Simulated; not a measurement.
# Simulated STM of V monolayer on Mo(100), started antiferromagnetic, part 2 of 4

Aim: Tersoff-Hamann images and vacuum spectra of V monolayer on Mo(100), started antiferromagnetic.

Plane-wave DFT, PBE, built-in PAW (the session's first sound run).

So far. Step 2 (Relaxing the slab): The work function of the upper face is 3.57 eV.

## Step 3: Band densities for the images

This step: plane-wave DFT, PBE, built-in PAW; Tersoff-Hamann images.

In the Tersoff-Hamann model the current follows the density of the states between the Fermi level and the bias, at the tip's place. That density is a faint tail, so the mesh is dense, empty bands are added and converged tightly, and narrow windows give the spectrum.

The input, input.yaml:

```yaml
crystal:
  lattice:
    - [4.4547727215, 0.0, 0.0]
    - [0.0, 4.4547727215, 0.0]
    - [0.0, 0.0, 24.8688636364]
  atoms:
    - { symbol: Mo, position: [0.0, 0.5, 0.3417928589] }
    - { symbol: Mo, position: [0.5, 0.0, 0.3417928589] }
    - { symbol: Mo, position: [0.0, 0.0, 0.4051250651] }
    - { symbol: Mo, position: [0.5, 0.5, 0.4051250651] }
    - { symbol: Mo, position: [0.0, 0.5, 0.4680313127] }
    - { symbol: Mo, position: [0.5, 0.0, 0.4680313127] }
    - { symbol: Mo, position: [0.0, 0.0, 0.5317162036] }
    - { symbol: Mo, position: [0.5, 0.5, 0.5317162043] }
    - { symbol: Mo, position: [0.0, 0.5, 0.5962751875] }
    - { symbol: Mo, position: [0.5, 0.0, 0.5962751875] }
    - { symbol: V, position: [0.0, 0.0, 0.6506383767], spin: 3.0 }
    - { symbol: V, position: [0.5, 0.5, 0.6506384062], spin: -3.0 }
magnetization:
  spin_polarized: true
kpoints:
  mp_grid: { grid: [14, 14, 1] }
hamiltonian:
  xc: pbe
scf:
  occupations: { method: fermi_dirac, width: 0.05 }
  convergence: { dr2_threshold: 1.0e-09 }
  n_extra_bands: 25
efield:
  axis: 3
  dipole_correction: true
  ramp_position: 0.97
  ramp_width: 0.06
output:
  band_densities:
    - { e_range: [-0.05, 0] }
    - { e_range: [-0.4, 0] }
    - { e_range: [-1.2, 0] }
    - { e_range: [0, 0.05] }
    - { e_range: [0, 0.4] }
    - { e_range: [0, 1.2] }
    - { e_range: [-2.0, -1.8] }
    - { e_range: [-1.8, -1.6] }
    - { e_range: [-1.6, -1.4] }
    - { e_range: [-1.4, -1.2] }
    - { e_range: [-1.2, -1.0] }
    - { e_range: [-1.0, -0.8] }
    - { e_range: [-0.8, -0.6] }
    - { e_range: [-0.6, -0.4] }
    - { e_range: [-0.4, -0.2] }
    - { e_range: [-0.2, 0.0] }
    - { e_range: [0.0, 0.2] }
    - { e_range: [0.2, 0.4] }
    - { e_range: [0.4, 0.6] }
    - { e_range: [0.6, 0.8] }
    - { e_range: [0.8, 1.0] }
    - { e_range: [1.0, 1.2] }
    - { e_range: [1.2, 1.4] }
    - { e_range: [1.4, 1.6] }
    - { e_range: [1.6, 1.8] }
    - { e_range: [1.8, 2.0] }
  band_residual_tolerance: 0.0001
  dos: { projected: true, e_range: [-5, 4] }
  write_potential: true
  write_density: true
  volumetric_format: npy
```

The run is started by

```console
$ dft run input.yaml --threads 4 --pin off --max-ram 12288MiB --backend cpu --events-out ev --progress --plain --runs-dir out
```

Numbers of over 12 decimals in the logs are rounded to 6 here.

Log:

```text
[...]
Crystal: 12 atoms, lattice volume = 493.523 Å³
Basis set: ecut = 420 eV, 9723 PW (Γ)
Bands: 108, of which v1, the nominal top of the filled ones, is band 83 counted from 1 (82 counted from 0)
Symmetry: 8 space group operations
k-points: 36 of 196
[...]
Starting moments: Σ|m| = 6 μB on 2 of 12 sites
[...]
SCF iter   1: F=—  HF=-55389.440556 eV  |F-HF|=—  |Δ(HF+E_count)|=         —  Δρ=5.09e-2 (↑5.09e-2 ↓5.09e-2)  dr2=1.52e2  dr2_m=6.37e0  M=-0.000 μB ∫|m|=1.852 μB  β_m=0.30  ethr=3.10e-3  p=0.000 e·Å  D=3.01e-8 V/Å  ΔV_dip=-0.00 eV  dr2_dipole=3.96e1  V_vac-E_F(+/−)=6.39/6.39 eV  ⟨swp⟩=9.1  Hψ=37492  notcnv=0  defer=159
[...]
SCF iter  27: F=-55377.599208 eV  HF=-55377.599208 eV  |F-HF|=1.60e-10  |Δ(HF+E_count)|=  8.66e-10  Δρ=1.28e-7 (↑1.28e-7 ↓6.90e-8)  dr2=1.80e-10  dr2_m=2.71e-11  M=2.954 μB ∫|m|=4.188 μB  ethr=1.00e-12  p=0.044 e·Å  D=1.61e-2 V/Å  ΔV_dip=-0.40 eV  dr2_dipole=2.45e-11  V_vac-E_F(+/−)=3.55/3.95 eV  ⟨swp⟩=14.1  Hψ=36446  notcnv=0
SCF 1 converged in 27 iterations: F = -55377.599208 eV  dr2 = 1.80e-10
[...]
NSCF: frozen V_eff on 34 k-points
efield: sawtooth ramp at fractional position 0.9700 (kept from the solve that this one continues, or follows in the run), width 0.0600; the density the first Hamiltonian is built on has a dipole p = 0.044 e·Å; the dipole correction subtracts the counter field D = 1.61e-2 V/Å, which shifts the + side's vacuum level by -0.40 eV against the − side's; the planar-averaged density in the ramp window peaks in size at 2.0e-6 e/Å³
SCF converged after 27 iterations
Magnetization: 2.9538 μB (84.4769 up, 81.5231 down)
Absolute magnetization: 4.1905 μB (∫|ρ↑−ρ↓|, with the PAW one-centre terms)
[...]
Per-site moments (μB) at R_I (Å): [(0.027486, 1.125292), (0.027486, 1.125292), (0.00435569, 1.122775), (0.00435537, 1.122775), (0.046582, 1.122775), (0.046582, 1.122775), (0.062337, 1.127384), (0.062337, 1.127384), (-0.212807, 1.074800), (-0.212807, 1.074800), (1.309665, 1.074800), (1.309669, 1.074800)]
Free energy (F): -55377.599208 eV
[...]
Internal energy: -55377.498871 eV  (E = F + TS)
E sigma→0 (E₀):  -55377.549040 eV
Entropy (-TS):   -0.100337 eV (-8.361 meV/atom)
Fermi energy:    5.284844 eV
Dipole field:    D = 0.016117 V/Å  (p = 0.043956 e·Å, saw-weighted, corrected)
Work function:   Φ+ = 3.5513 eV   Φ− = 3.9521 eV
[...]
--- Band table (eV; the first three rows and the last of 72) ---
  k-point 0 ↑: bands = [... 79 lower, 4.9041, 5.0738, 5.1037, 5.1037, 5.2638, 5.5685, 5.5685, 5.7326, ... 21 higher]
  k-point 1 ↑: bands = [... 79 lower, 5.0099, 5.0157, 5.0313, 5.0606, 5.2432, 5.4964, 5.5894, 5.7890, ... 21 higher]
  k-point 2 ↑: bands = [... 79 lower, 4.8115, 4.9469, 4.9535, 5.1704, 5.3071, 5.5735, 5.6709, 5.9379, ... 21 higher]
  k-point 35 ↓: bands = [... 79 lower, 4.9190, 5.2972, 5.2972, 5.5475, 5.5475, 5.8444, 5.8444, 6.2608, ... 21 higher]
--- Band densities, each state counted as filled ---
  window                                       electrons  max residual (eV)  cut levels
  e_range: [-0.05, 0]                0.392857 + 0.250000             2.5e-6           0
  e_range: [-0.4, 0]                 4.000000 + 2.602041             2.8e-6           0
  e_range: [-1.2, 0]                 8.943878 + 7.494898             2.8e-6           0
  e_range: [0, 0.05]                 0.306122 + 0.438776             3.1e-6           0
  e_range: [0, 0.4]                  1.948980 + 2.397959             6.0e-6           0
  e_range: [0, 1.2]                  7.831633 + 8.147959             4.7e-5           0
  e_range: [-2, -1.8]                1.612245 + 1.622449             2.8e-6           0
  e_range: [-1.8, -1.6]              1.780612 + 1.714286             2.6e-6           0
  e_range: [-1.6, -1.4]              1.632653 + 1.714286             2.8e-6           0
  e_range: [-1.4, -1.2]              2.010204 + 1.428571             2.7e-6           0
  e_range: [-1.2, -1]                1.168367 + 1.612245             2.8e-6           0
  e_range: [-1, -0.8]                0.964286 + 0.892857             2.7e-6           0
  e_range: [-0.8, -0.6]              0.897959 + 1.255102             2.5e-6           0
  e_range: [-0.6, -0.4]              1.913265 + 1.132653             2.7e-6           0
  e_range: [-0.4, -0.2]              2.719388 + 1.280612             2.8e-6           0
  e_range: [-0.2, 0]                 1.280612 + 1.321429             2.8e-6           0
  e_range: [0, 0.2]                  0.755102 + 1.153061             5.8e-6           0
  e_range: [0.2, 0.4]                1.193878 + 1.244898             6.0e-6           0
  e_range: [0.4, 0.6]                1.000000 + 0.994898             4.6e-5           0
  e_range: [0.6, 0.8]                1.132653 + 1.229592             4.7e-5           0
  e_range: [0.8, 1]                  1.892857 + 1.658163             3.7e-5           0
  e_range: [1, 1.2]                  1.857143 + 1.867347             2.7e-5           0
  e_range: [1.2, 1.4]                2.040816 + 1.897959             2.5e-5           0
  e_range: [1.4, 1.6]                2.658163 + 2.056122             2.7e-5           0
  e_range: [1.6, 1.8]                1.923469 + 2.500000             3.5e-5           0
  e_range: [1.8, 2]                  1.734694 + 2.295918             2.1e-5           0
```

Elapsed: 6.1 min, on 4 threads of Intel Xeon Platinum 8259CL at 2.50GHz (Skylake/Cascade Lake), shared host; peak memory 4.2 GiB.

This step gave:

* energy at zero smearing: -55377.5490 eV
* total moment: 2.954 μB
* work function, upper face: 3.551 eV
* work function, lower face: 3.952 eV
* dipole along the normal: 0.04396 e·Å
* decay constant at -0.05 V: 0.8900 Å⁻¹
* decay constant at -0.4 V: 0.9659 Å⁻¹
* decay constant at -1.2 V: 1.026 Å⁻¹
* decay constant at +0.05 V: 0.9345 Å⁻¹
* decay constant at +0.4 V: 0.9187 Å⁻¹
* decay constant at +1.2 V: 0.8857 Å⁻¹
* step between the vacuum levels: -0.4008 eV

Tip height over the top atom over a1 and a2. Constant current at the density 5.001e-05 e/Å^3, sample bias +0.05 V, tip polarisation 0.4 along the up spin.

Ten even steps from '0' (2.964 Å) to '9' (3.018 Å), each cell a mean:
```
001234667776655555667776643210
112345677777666566677777654321
334556788887766666778888765543
455678899998877777889999887655
666788999998877777889999988766
677889999998776667789999998877
777889999987665556678999998877
667788888876544344567888888776
666677887665322222356678877666
555667776653210001235667776655
555667776543210001234567776655
555667776643210001234667776655
566677777654321112345677777666
666778888765543334556788887766
777889999887655455678899998877
777889999988766666788999998877
667789999998877677889999998776
556678999998877777889999987665
344567888888776667788888876544
222356678877666666677887665322
001235667776655555667776653210
001234567776655555667776543210
```
Columns: a1 from 0 to 0.967; rows upwards: a2 from 0 to 0.967.

Tip height over the top atom over a1 and a2. Constant current at the density 2.436e-03 e/Å^3, sample bias +1.2 V.

Ten even steps from '0' (2.87 Å) to '9' (3.10 Å), each cell a mean:
```
999987765432100000123456778999
999887665432111011123456678899
888877655433222122233455677888
777766655444333333344455666777
666665555554444444445555556666
555555555555566666555555555555
333344455666777777766655444333
222233455677788888777655433222
111223456678899999887665432211
000123456778999999987765432100
000123456778999999987765432100
000123456778999999987765432100
011123456678899999887665432111
122233455677888888877655433222
333344455666777777766655444333
444445555556666666665555554444
666555555555555555555555555566
777766655444333333344455666777
888777655433222222233455677788
999887665432211111223456678899
999987765432100000123456778999
999987765432100000123456778999
```
Columns: a1 from 0 to 0.967; rows upwards: a2 from 0 to 0.967.

Tip height over the top atom over a1 and a2. Constant current at the density 2.706e-05 e/Å^3, sample bias -0.05 V.

Values in Å, 12 rows by 16 columns, each cell a mean:
```
3.06 3.06 3.05 3.03 2.99 2.95 2.91 2.87 2.86 2.89 2.93 2.97 3.01 3.04 3.05 3.06
3.05 3.05 3.04 3.03 3.01 2.98 2.95 2.92 2.92 2.93 2.96 2.99 3.02 3.03 3.04 3.05
3.01 3.02 3.02 3.02 3.02 3.01 3.00 2.99 2.98 2.99 3.00 3.01 3.02 3.02 3.02 3.01
2.96 2.97 2.99 3.01 3.02 3.03 3.03 3.03 3.03 3.03 3.03 3.03 3.01 3.00 2.98 2.96
2.89 2.91 2.95 2.98 3.01 3.04 3.05 3.06 3.06 3.05 3.04 3.03 3.00 2.97 2.93 2.90
2.85 2.88 2.92 2.97 3.01 3.04 3.06 3.06 3.07 3.06 3.05 3.03 2.99 2.95 2.90 2.86
2.86 2.89 2.93 2.97 3.01 3.04 3.05 3.06 3.06 3.06 3.05 3.03 2.99 2.95 2.91 2.87
2.92 2.93 2.96 2.99 3.02 3.03 3.04 3.05 3.05 3.05 3.04 3.03 3.01 2.98 2.95 2.92
2.98 2.99 3.00 3.01 3.02 3.02 3.02 3.01 3.01 3.02 3.02 3.02 3.02 3.01 3.00 2.99
3.03 3.03 3.03 3.03 3.01 3.00 2.98 2.96 2.96 2.97 2.99 3.01 3.02 3.03 3.03 3.03
3.06 3.05 3.04 3.03 3.00 2.97 2.93 2.90 2.89 2.91 2.95 2.98 3.01 3.04 3.05 3.06
3.07 3.06 3.05 3.03 2.99 2.95 2.90 2.86 2.85 2.88 2.92 2.97 3.01 3.04 3.06 3.06
```
Columns: a1 from 0 to 0.967; rows upwards: a2 from 0 to 0.967.

Tip height over the top atom over a1 and a2. Constant current at the density 5.023e-04 e/Å^3, sample bias -0.4 V, tip polarisation 0.4 along the up spin.

Ten even steps from '0' (2.973 Å) to '9' (3.015 Å), each cell a mean:
```
445566776543210001234567766554
555677777654321112345677777655
666778888765433233456788887766
667789999876654445667899998776
667789999988766566788999998776
666789999998776667789999998766
455678999998876667889999987655
334566788888766666788888766543
112345677877655555677877654321
001234567766554445566776543210
000134566666544444566666543100
001234567766554445566776543210
112345677777655555677777654321
233456788887766666778888765433
445667899998776667789999876654
566788999998776667789999988766
667789999998766666789999998776
667889999987655455678999998876
666788888766543334566788888766
555677877654321112345677877655
445566776543210001234567766554
444566666543100000134566666544
```
Columns: a1 from 0 to 0.967; rows upwards: a2 from 0 to 0.967.

Density over a1 and a2. Constant height 5 Å over the top atom, sample bias -0.05 V.

Ten even steps from '0' (7.45 × 1e-7 e/Å³) to '9' (7.80 × 1e-7 e/Å³), each cell a mean:
```
999987765432100000123456778999
999887765432110001123456778899
888887665443221112234456678888
777777665544333333344556677777
666666666555544444555566666666
555555566666666666666666555555
333445556667777777776665554433
222334456677888888877665443322
111223456778899999887765432211
000123456778999999987765432100
000112356788999999988765321100
000123456778999999987765432100
001123456778899999887765432110
112234456677888888877665443221
333344556677777777777665544333
444555566666666666666666555544
666666666555555555555566666666
777776665554433333445556667777
888877665443322222334456677888
999887765432211111223456778899
999987765432100000123456778999
999988765321100000112356788999
```
Columns: a1 from 0 to 0.967; rows upwards: a2 from 0 to 0.967.

Local density of states 4 A over the top atom against energy, zero at the Fermi level; values in e/(Å³ eV):

```
energy (eV)  mean over the cell  over the first top atom  over the second top atom  over V (atom 11)  over Mo (atom 9)
      -1.90              3.7e-6                   2.7e-6                    2.7e-6            2.7e-6            4.7e-6
      -1.70              7.7e-6                   6.7e-6                    6.7e-6            6.7e-6            8.7e-6
      -1.50              1.4e-5                   1.3e-5                    1.3e-5            1.3e-5            1.5e-5
      -1.30              3.4e-5                   3.3e-5                    3.3e-5            3.3e-5            3.6e-5
      -1.10              4.0e-5                   3.7e-5                    3.7e-5            3.7e-5            4.4e-5
      -0.90              4.0e-5                   3.6e-5                    3.6e-5            3.6e-5            4.4e-5
      -0.70              4.0e-5                   3.5e-5                    3.5e-5            3.5e-5            4.6e-5
      -0.50              6.7e-5                   6.3e-5                    6.3e-5            6.3e-5            7.0e-5
      -0.30              2.2e-4                   2.2e-4                    2.2e-4            2.2e-4            2.2e-4
      -0.10              6.7e-5                   6.1e-5                    6.1e-5            6.1e-5            7.0e-5
      -0.03              9.5e-5                   1.0e-4                    1.0e-4            1.0e-4            8.8e-5
       0.03              1.4e-4                   1.3e-4                    1.3e-4            1.3e-4            1.4e-4
       0.10              1.5e-4                   1.5e-4                    1.5e-4            1.5e-4            1.5e-4
       0.30              3.1e-4                   3.2e-4                    3.2e-4            3.2e-4            3.1e-4
       0.50              4.6e-4                   4.7e-4                    4.7e-4            4.7e-4            4.4e-4
       0.70              5.2e-4                   5.7e-4                    5.7e-4            5.7e-4            4.9e-4
       0.90              3.2e-4                   3.8e-4                    3.8e-4            3.8e-4            2.6e-4
       1.10              3.9e-4                   4.3e-4                    4.3e-4            4.3e-4            3.5e-4
       1.30              3.4e-4                   3.8e-4                    3.8e-4            3.8e-4            2.9e-4
       1.50              3.3e-4                   3.7e-4                    3.7e-4            3.7e-4            2.9e-4
       1.70              5.4e-4                   6.1e-4                    6.1e-4            6.1e-4            4.8e-4
       1.90              3.6e-4                   4.3e-4                    4.3e-4            4.3e-4            2.9e-4
```

The spin polarisation of the vacuum states at 4 A by energy, zero at the Fermi level:

```
energy (eV)  mean over the cell  over the first top atom  over the second top atom  over V (atom 11)  over Mo (atom 9)
      -1.90               0.341                    0.337                     0.337             0.337             0.334
      -1.70               0.481                    0.517                     0.517             0.517             0.446
      -1.50               0.318                    0.352                     0.352             0.352             0.288
      -1.30               0.776                    0.773                     0.773             0.773             0.780
      -1.10               0.194                    0.170                     0.170             0.170             0.213
      -0.90            -0.00359                  -0.0324                   -0.0324           -0.0324            0.0108
      -0.70              -0.118                   -0.128                    -0.128            -0.128            -0.126
      -0.50               0.547                    0.613                     0.613             0.613             0.483
      -0.30               0.893                    0.913                     0.913             0.913             0.873
      -0.10               0.527                    0.601                     0.601             0.601             0.452
      -0.03               0.926                    0.931                     0.931             0.931             0.917
       0.03               0.505                    0.572                     0.572             0.572             0.439
       0.10               0.707                    0.781                     0.781             0.781             0.636
       0.30               0.587                    0.656                     0.656             0.656             0.518
       0.50              -0.604                   -0.589                    -0.589            -0.589            -0.623
       0.70              -0.105                  -0.0500                   -0.0500           -0.0500            -0.159
       0.90               0.104                    0.229                     0.229             0.229           -0.0515
       1.10              -0.165                  -0.0886                   -0.0886           -0.0886            -0.245
       1.30              -0.355                   -0.245                    -0.245            -0.245            -0.485
       1.50              -0.540                   -0.467                    -0.467            -0.467            -0.621
       1.70              -0.852                   -0.821                    -0.821            -0.821            -0.884
       1.90              -0.497                   -0.549                    -0.549            -0.549            -0.427
```

States from 0 to 1.2 eV. The planar mean of the window's density by height over the top atom:

```
height over the top atom (Å)  planar mean of the window's density (e/Å³)
                        1.50                                      0.0251
                        1.75                                      0.0178
                        2.00                                      0.0123
                        2.25                                     0.00831
                        2.50                                     0.00557
                        2.75                                     0.00370
                        3.00                                     0.00244
                        3.25                                     0.00160
                        3.50                                     0.00104
                        3.75                                      6.7e-4
                        4.00                                      4.3e-4
                        4.25                                      2.8e-4
                        4.50                                      1.8e-4
                        4.75                                      1.1e-4
                        5.00                                      7.0e-5
                        5.25                                      4.4e-5
                        5.50                                      2.8e-5
                        5.75                                      1.7e-5
                        6.00                                      1.1e-5
                        6.25                                      6.9e-6
                        6.50                                      4.3e-6
                        6.75                                      2.7e-6
                        7.00                                      1.7e-6
```

Projected DOS per atom over height of the atomic layer and energy from the Fermi level. Layers: Mo2 Mo2 Mo2 Mo2 Mo2 V2 from below.

Ten even steps from '_' (0.11 states/eV) to '@' (2.87 states/eV), each cell a mean:
```
::====++++**
====++++++%%
@@++****==##
##++==--::##
----::::::@@
--........==
++........==
@@..::::..##
%%::..::..##
--....::::--
==::--======
==--====++==
====----##==
------::++::
==**====++::
--**++****::
==**====++::
--==++++--__
..--====--__
__--++==--__
__--++==::__
__..::....__
```
Columns: height of the atomic layer (Å) from 8.5 to 16.2 (not evenly spaced); rows upwards: energy from the Fermi level (eV) from -4.97 to 2.31.

Site moment by atom:

```
atom  site moment (μB)
 Mo1              0.03
 Mo2              0.03
 Mo3              0.00
 Mo4              0.00
 Mo5              0.05
 Mo6              0.05
 Mo7              0.06
 Mo8              0.06
 Mo9             -0.21
Mo10             -0.21
 V11              1.31
 V12              1.31
```

[end of part 2 of 4]

[Logs are printed without paths, hosts, clocks, repeated set-up lines and the standing remarks that a program may print on its own settings, such as how far it seeks lower states.]

[Hosts, paths, dates, database ids (printed as entryN), source tags and the programs' standing remarks are cut or masked in the printed files.]
